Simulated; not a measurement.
# From PBEsol to G0W0: Sb (honeycomb bilayer)

How far does one-shot GW move the PBEsol gap of Sb (honeycomb bilayer)?

Program: an electronic-structure code. Level of theory: PBEsol, then G0W0 on it, plane waves, PAW. Results are calculated unless marked as measured.

This is a report of a sequence of runs, with most program output left out.

## 1. Set-up

The cell holds 4 atoms: 4 Sb. Cell: a = 4.120 Å, b = 4.120 Å, c = 40.400 Å, α = 90.0°, β = 90.0°, γ = 120.0°. Regions: layer 1 (Sb-hc), 2 atoms (2 Sb); layer 2 (Sb-hc), 2 atoms (2 Sb). Vacuum lies along c.

The start is a generated structure, not a measured one. At the settings of the band run the largest force is still 0.07 eV/Å. Spin-orbit coupling is left out unless a step names it. The Coulomb interaction is cut off across the vacuum.

The logs state that the PAW files were generated under PBE.

## 2. Relaxing the structure

The structure is relaxed first.

This step: DFT, PBEsol-D3(BJ), plane waves, PAW; PAW set soft_1.

The input, input.yaml:

```yaml
crystal:
  lattice:
    - [4.12, 0.0, 0.0]
    - [-2.06, 3.5680246636, 0.0]
    - [0.0, 0.0, 40.4]
  atoms:
    - { symbol: Sb, position: [0.3333333333, 0.6666666667, 0.4591584159] }
    - { symbol: Sb, position: [0.6666666667, 0.3333333333, 0.4185643565] }
    - { symbol: Sb, position: [0.6666666667, 0.3333333333, 0.5814356435] }
    - { symbol: Sb, position: [0.3333333333, 0.6666666667, 0.5408415841] }
  periodic: [true, true, false]
kpoints:
  mp_grid: { grid: [6, 6, 1] }
hamiltonian:
  xc: pbesol
  dispersion: d3bj
  pseudopotentials: { kind: paw, paw: { folder: soft_1 }, xc_functional: pbe }
scf:
  occupations: { method: fermi_dirac, width: 0.02 }
relax:
  f_tol: 0.01
  max_steps: 100
  cell: {}
```

On the command line:

```
$ dft run input.yaml --threads 4 --pin off --max-ram 17510MiB --backend cpu --events-out ev --progress --plain --runs-dir out
```

It took 16 s on 4 threads of Arm Neoverse V2, shared host; peak memory 0.86 GiB; 62 s of CPU time.

Step by step:

```
step  energy less that of the first step (eV)  largest force component (eV/Å)  volume (Å³)
   1                                   0.0000                          0.7353       593.89
   2                                  -0.1021                          0.5483       583.93
   3                                  -0.1333                          0.0806       585.67
   4                                  -0.1596                          0.0816       567.79
   5                                  -0.1636                          0.0227       563.23
   6                                  -0.1641                          0.0025       562.70
  7*                                  -0.1633                          0.0022       562.70
```

Relaxation steps marked * repeat the geometry before them on a plane-wave basis chosen anew for their cell, so energy and pressure can jump there.

The run keeps the 12 symmetry operations that it works with, so distortions that break them were not tested.

```csv
cell as run,before,after,change
a (Å),4.120,4.010,-2.7 %
b (Å),4.120,4.010,-2.7 %
```

The atoms that moved most (Å, along periodic axes as changes of fractional coordinates times the final cell, across vacuum about the mean position):

```csv
atom,dx,dy,dz,length
Sb2,0.000,0.000,-0.272,0.272
Sb3,0.000,0.000,0.272,0.272
Sb4,0.000,0.000,0.268,0.268
Sb1,0.000,0.000,-0.268,0.268
```

The relaxed structure:

```cif
data_structure
_symmetry_space_group_name_H-M 'P 1'
_symmetry_Int_Tables_number 1
_cell_length_a 4.0103
_cell_length_b 4.0103
_cell_length_c 40.4000
_cell_angle_alpha 90.000
_cell_angle_beta 90.000
_cell_angle_gamma 120.000
_cell_volume 562.70
loop_
_atom_site_label
_atom_site_type_symbol
_atom_site_fract_x
_atom_site_fract_y
_atom_site_fract_z
_atom_site_occupancy
Sb1 Sb 0.33333 0.66667 0.45252 1
Sb2 Sb 0.66667 0.33333 0.41184 1
Sb3 Sb 0.66667 0.33333 0.58816 1
Sb4 Sb 0.33333 0.66667 0.54748 1
```

## 3. Bands along the symmetry lines

Levels along a band path and on the mesh show where this functional puts the band edges.

This step: DFT, PBEsol, plane waves, PAW; PAW set soft_1.

The cell differs from the one that the last finished run ended in (c 40.400 → 37.400 Å).

The input, input.yaml:

```yaml
crystal:
  lattice:
    - [4.0103421423, 0.0, 0.0]
    - [-2.0051710711, 3.4730581731, 0.0]
    - [0.0, 0.0, 37.4]
  atoms:
    - { symbol: Sb, position: [0.3333333333, 0.6666666667, 0.4487071665] }
    - { symbol: Sb, position: [0.6666666667, 0.3333333333, 0.4047697972] }
    - { symbol: Sb, position: [0.6666666667, 0.3333333333, 0.5952302028] }
    - { symbol: Sb, position: [0.3333333333, 0.6666666667, 0.5512928335] }
  periodic: [true, true, false]
kpoints:
  mp_grid: { grid: [6, 6, 1] }
  band_path:
    path:
      - [0, 0, 0]
      - [0.5, 0, 0]
      - [0.3333333333333, 0.3333333333333, 0]
      - [0, 0, 0]
    npoints: 10
hamiltonian:
  xc: pbesol
  pseudopotentials: { kind: paw, paw: { folder: soft_1 }, xc_functional: pbe }
scf:
  occupations: { method: fermi_dirac, width: 0.02 }
  n_extra_bands: 5
output:
  eigenvalues: true
  forces: true
  stress: true
  write_density: true
  write_potential: true
  elf: true
  volumetric_format: npy
```

The job ended after 7.5 s (4 threads; peak memory 0.93 GiB; 29 s of CPU time).

Numbers from this step:

| Item | Value |
| --- | --- |
| filled bands | 30 |
| gap | 0.7071 eV |
| valence top at | Γ |
| conduction bottom at | k = (0.000, 0.333, 0.000) |
| least direct gap | 1.236 eV |
| cell height | 37.40 Å |
| thickness between outer atoms | 7.123 Å |
| ionisation potential (top face) | 4.658 eV |
| electron affinity (top face) | 3.951 eV |

Over mesh and path the gap is 0.707 eV, from k = Γ to k = (0.000, 0.333, 0.000). The least direct gap found is 1.236 eV, at k = (0.250, 0.000, 0.000).

The electronic bands at the labelled points (eV, zero at the top of the highest nominally filled band):

```
  point  band 27  band 28  band 29  band 30  band 31  band 32  band 33  band 34
      Γ    -0.07    -0.07     0.00     0.00     1.56     2.05     2.70     2.70
halfway    -1.37    -1.13    -1.05    -0.30     0.93     1.45     3.15     3.33
      M    -2.18    -1.79    -1.71    -1.52     1.23     1.60     1.69     2.80
halfway    -2.68    -2.28    -2.10    -1.48     1.34     2.06     2.54     2.63
      K    -2.67    -2.23    -2.04    -1.68     0.80     1.38     2.87     2.93
halfway    -2.17    -2.07    -1.30    -0.28     1.70     2.37     2.43     2.83
      Γ    -0.07    -0.07     0.00     0.00     1.56     2.05     2.70     2.70
```

Electrostatic potential energy in the ca plane at fractional y = 0.333, with atoms of Sb within 0.2 Å of it. With pseudopotentials it is smooth inside the atoms' cores, unlike the true potential.

Values in eV, 6 rows by 16 columns, each cell a mean:
```
  0   0  -2 -18 -20  -4  -2  -1  -1  -4 -16 -22  -3   0   0   0
  0   0  -4 -38 -40  -6  -1   0  -1  -3 -34 -42  -8   0   0   0
  0   0  -3 -34 -37  -5  -1   0  -1  -3 -31 -40  -6   0   0   0
  0   0  -1 -11 -13  -5  -2  -1  -2  -4 -10 -14  -2   0   0   0
  0   0   0  -2  -4  -9  -5  -1  -3  -9  -4  -2  -1   0   0   0
  0   0  -1  -3  -4  -8  -4  -1  -3  -8  -5  -3  -1   0   0   0
```
Columns run along c (16.0 Å, from fractional 0.30 to 0.73 of the cell; values clipped at the 3rd and 97th percentile), rows up along a (4.0 Å). Atoms in or near the plane, at fractional coordinates: Sb at (0.40, 0.67), Sb at (0.60, 0.67).

Valence density in the ca plane at fractional y = 0.333, with atoms of Sb within 0.2 Å of it. It is the smooth field of the valence electrons, not physical close to the nuclei.

Ten steps, logarithmic in the rise over the least value, from '0' (0 e/Å³) to '9' (14 e/Å³), each cell a mean:
```
00000000123322211100000011122232210000000000
00000001246643211000000001123565321000000000
00000002368974210000000000124798631000000000
00000012479984210000000000125899631000000000
00000001368863210000000000124788531000000000
00000001235542211000000001123455321000000000
00000000122222211100000011122222210000000000
00000000011112221100000112222111100000000000
00000000000111222110000112221110000000000000
00000000000111222110000112221110000000000000
00000000011122221100000111222111100000000000
```
Columns run along c (16.0 Å, from fractional 0.30 to 0.73 of the cell), rows up along a (4.0 Å). Atoms in or near the plane, at fractional coordinates: Sb at (0.40, 0.67), Sb at (0.60, 0.67).

## 4. One-shot GW

G0W0 replaces the xc potential by a self-energy built once from the orbitals of the start. Levels are corrected in the window of bands that the input names, at points of the mesh.

This step: G0W0 on PBEsol, plane waves, PAW; PAW set soft_1.

input.yaml, the sections that differ from step 3:

```yaml
kpoints:
  mp_grid: { grid: [6, 6, 1] }
scf:
  occupations: { method: fixed }
  convergence: { dr2_threshold: 1.0e-10 }
gw:
  n_empty_bands: 768
  ecut_chi: 75.0
  qp_bands: [v2, c2]
  qp_kpoints: band_edges
  screening: { model: contour_deformation }
# crystal, hamiltonian: as in step 3
# output: removed
```

Elapsed: 18 min, on 4 threads; peak memory 11 GiB.

Numbers from this step:

| Property | Result |
| --- | --- |
| bands summed | 798 |
| plane waves in the screening matrix | 755 |
| q-points in the mesh | 36 |
| G0W0 gap over the corrected points | 1.248 eV |
| k of the valence top | 0, 0, 0 |
| k of the conduction bottom | 0, 0.3333, 0 |
| starting gap on the mesh | 0.7072 eV |
| Z at the valence top | 0.7335 |
| Z at the conduction bottom | 0.7448 |
| least direct G0W0 gap over the corrected points | 2.022 eV |

Over 6 of 7 irreducible mesh points the G0W0 gap is 1.248 eV, from k = Γ to k = (0.000, 0.333, 0.000). The PBEsol gap of this run on the mesh is 0.707 eV. The two states that bound the G0W0 gap lie that far apart at the start, so the correction of the gap is 1.248 − 0.707 = +0.541 eV.

Labels follow the order of the start: v1 is the top filled band, c1 the lowest empty one; levels that stay degenerate share a row, the window can cut a multiplet, doubted levels are not marked in this list, bands outside the window were not corrected, and the list may be a part of the corrected levels. The levels before and after the correction (eV, zero at the valence-band top of each column):

|  | conduction bottom | valence top |
| --- | --- | --- |
| Kohn-Sham | 0.71 | 0.00 |
| G0W0 | 1.25 | 0.00 |

|  | level | occupation | energy (eV) |
| --- | --- | --- | --- |
| Kohn-Sham | Γ v2-v1 | 2 | 0.000 |
| Kohn-Sham | Γ c1 | 0 | 1.565 |
| Kohn-Sham | Γ c2 | 0 | 2.050 |
| Kohn-Sham | (0 0.333 0) v2 | 2 | -1.410 |
| Kohn-Sham | (0 0.333 0) v1 | 2 | -0.735 |
| Kohn-Sham | (0 0.333 0) c1 | 0 | 0.707 |
| Kohn-Sham | (0 0.333 0) c2 | 0 | 1.426 |
| G0W0 | Γ v2-v1 | 2 | 0.000 |
| G0W0 | Γ c1 | 0 | 2.323 |
| G0W0 | Γ c2 | 0 | 2.842 |
| G0W0 | (0 0.333 0) v2 | 2 | -1.480 |
| G0W0 | (0 0.333 0) v1 | 2 | -0.774 |
| G0W0 | (0 0.333 0) c1 | 0 | 1.248 |
| G0W0 | (0 0.333 0) c2 | 0 | 2.006 |

The parts of the quasiparticle energy for the two states that bound the G0W0 gap, in eV on the run's own scale (QP = start + Σx + Σc − Vxc, with Σc at the quasiparticle energy):

```csv
edge,k,band,start,Σx,Σc,Vxc,Z,QP
valence top,Γ,29,−4.658,−14.992,0.528,−14.163,0.734,−4.958
conduction bottom,"(0.000, 0.333, 0.000)",31,−3.951,−7.625,−2.969,−10.835,0.745,−3.711
```

## 5. Spin-orbit coupling in PBEsol

This run has two-component orbitals with spin-orbit coupling.

This step: DFT, PBEsol with spin-orbit coupling, plane waves, PAW; PAW set soft_1.

The input, input.yaml:

```yaml
crystal:
  lattice:
    - [4.0103421423, 0.0, 0.0]
    - [-2.0051710711, 3.4730581731, 0.0]
    - [0.0, 0.0, 37.4]
  atoms:
    - { symbol: Sb, position: [0.3333333333, 0.6666666667, 0.4487071665] }
    - { symbol: Sb, position: [0.6666666667, 0.3333333333, 0.4047697972] }
    - { symbol: Sb, position: [0.6666666667, 0.3333333333, 0.5952302028] }
    - { symbol: Sb, position: [0.3333333333, 0.6666666667, 0.5512928335] }
  periodic: [true, true, false]
kpoints:
  mp_grid: { grid: [6, 6, 1] }
  band_path:
    path:
      - [0.0, 0.0, 0.0]
      - [0.5, 0.0, 0.0]
      - [0.3333333333, 0.3333333333, 0.0]
      - [0.0, 0.3333333333, 0.0]
      - [0.25, 0.0, 0.0]
    npoints: 1
hamiltonian:
  xc: pbesol
  pseudopotentials: { kind: paw_fr, paw: { folder: soft_1 }, xc_functional: pbe }
scf:
  occupations: { method: fermi_dirac, width: 0.02 }
  n_extra_bands: 10
magnetization:
  noncollinear: true
  spin_orbit: true
output:
  eigenvalues: true
  forces: true
  stress: true
```

The job ended after 27 s (4 threads; peak memory 2.5 GiB).

Numbers from this step:

- gap: 0.4289 eV
- valence top at: Γ
- conduction bottom at: k = (0.000, 0.333, 0.000)
- least direct gap: 1.190 eV
- cell height: 37.40 Å
- thickness between outer atoms: 7.123 Å
- ionisation potential (top face): 4.374 eV
- electron affinity (top face): 3.945 eV

Over mesh and listed points the gap is 0.429 eV, from k = Γ to k = (0.000, 0.333, 0.000). The least direct gap found is 1.190 eV, at k = (0.250, 0.000, 0.000). PBEsol+SOC against PBEsol: 0.429 − 0.707 = −0.278 eV, with the same mesh, set of files (read in its fully relativistic form for the spin-orbit run) and cutoff, and both edges at the same k points. The spin-orbit run sees mesh and listed points alone, so its gap is an upper bound: the coupling can move an edge off these points, the more so as this crystal has no centre of inversion, and the change over the zone, its sign included where it is small, is not known.

## 6. The runs together

Each gap is the least one over the points named; times are wall times on shared hosts, not benchmarks. A G0W0 time includes the run's own self-consistent start. Runs with listed points see these and the mesh alone, so an edge that moves elsewhere is missed. Rows marked * are further runs, not shown as steps, whose inputs differ from the G0W0 step on the same start in the columns given; solver thresholds can differ too.

| level | mesh | files, cutoff | bands summed, screening | points | gap (eV) | valence top | conduction bottom | least direct gap (eV) | time |
| --- | --- | --- | --- | --- | --- | --- | --- | --- | --- |
| PBEsol | 6×6×1 | soft_1 PAW, 420 eV | - | mesh and path | 0.707 | Γ | (0.000, 0.333, 0.000) | 1.236 | 7.5 s |
| PBEsol+SOC | 6×6×1 | soft_1 PAW, 420 eV | - | mesh and listed points | 0.429 | Γ | (0.000, 0.333, 0.000) | 1.190 | 27 s |
| G0W0@PBEsol* | 6×6×1 | soft_1 PAW, 420 eV | 340, 41 eV | 6 of 7 irreducible mesh points | 1.078 | Γ | (0.000, 0.333, 0.000) | 1.922 | 2.8 min |
| G0W0@PBEsol | 6×6×1 | soft_1 PAW, 420 eV | 798, 75 eV | 6 of 7 irreducible mesh points | 1.248 | Γ | (0.000, 0.333, 0.000) | 2.022 | 18 min |

## 7. What came out

| Quantity | Value |
| --- | --- |
| PBEsol gap over mesh and path | 0.707 eV, from k = Γ to k = (0.000, 0.333, 0.000) |
| G0W0@PBEsol gap over 6 of 7 irreducible mesh points | 1.248 eV, from k = Γ to k = (0.000, 0.333, 0.000) |
| PBEsol+SOC gap over mesh and listed points | 0.429 eV |
| GW settings | 6×6×1 mesh, 768 empty bands, screening to 75 eV, PAW set soft_1 files |
| known limits | finite bands, screening cutoff and k mesh; no spin-orbit coupling in G0W0 |

In words: Over 6 of 7 irreducible mesh points the G0W0 gap is 1.248 eV, from k = Γ to k = (0.000, 0.333, 0.000). The PBEsol gap of this run on the mesh is 0.707 eV. The two states that bound the G0W0 gap lie that far apart at the start, so the correction of the gap is 1.248 − 0.707 = +0.541 eV. The valence state moves by −4.958 − (−4.658) = −0.300 eV and the conduction state by −3.711 − (−3.951) = +0.240 eV, on the run's own scale; with 340 bands the edge states move by +0.063 and +0.434 eV, so the split between the edges depends on the bands and cutoff. Both edges that PBEsol shows over mesh and path lie at k points where levels were corrected. Levels at other points were not corrected, so a lower G0W0 gap elsewhere in the zone is not ruled out. From 340 bands and 41 eV to 798 bands and 75 eV the gap moves by 1.248 − 1.078 = +0.170 eV; bands and screening cutoff rise together, so their parts are not told apart. Two runs can't test a law of convergence, so the limit is not known. PBEsol+SOC against PBEsol: 0.429 − 0.707 = −0.278 eV, with the same mesh, set of files (read in its fully relativistic form for the spin-orbit run) and cutoff, and both edges at the same k points. The spin-orbit run sees mesh and listed points alone, so its gap is an upper bound: the coupling can move an edge off these points, the more so as this crystal has no centre of inversion, and the change over the zone, its sign included where it is small, is not known. What spin-orbit coupling does to the G0W0 levels was not computed, so no sum with the G0W0 gap is formed. The G0W0 runs are scalar-relativistic. No pair of G0W0 runs that differ in the mesh alone is shown (6×6×1 is a supercell whose nearest images lie 24 Å apart), so the error from the mesh is not known here. G0W0 is shown with one set of atomic data (soft_1 PAW), so the error from the files is not known here.

[Paths, hosts, dates, memory and timing lines, banners, echoed tables and standing remarks are left out of the program output.]

[Logs are printed without paths, hosts, clocks, repeated set-up lines and the standing remarks that a program may print on its own settings, such as how far it seeks lower states.]

[Runs of the session that timed out or met a known fault of the program may be left out.]

[Cells called generated may have been cut or substituted from an entry of the Crystallography Open Database or the Materials Project.]

[Hosts, paths, dates, database ids (printed as entryN), source tags and the programs' standing remarks are cut or masked in the printed files.]
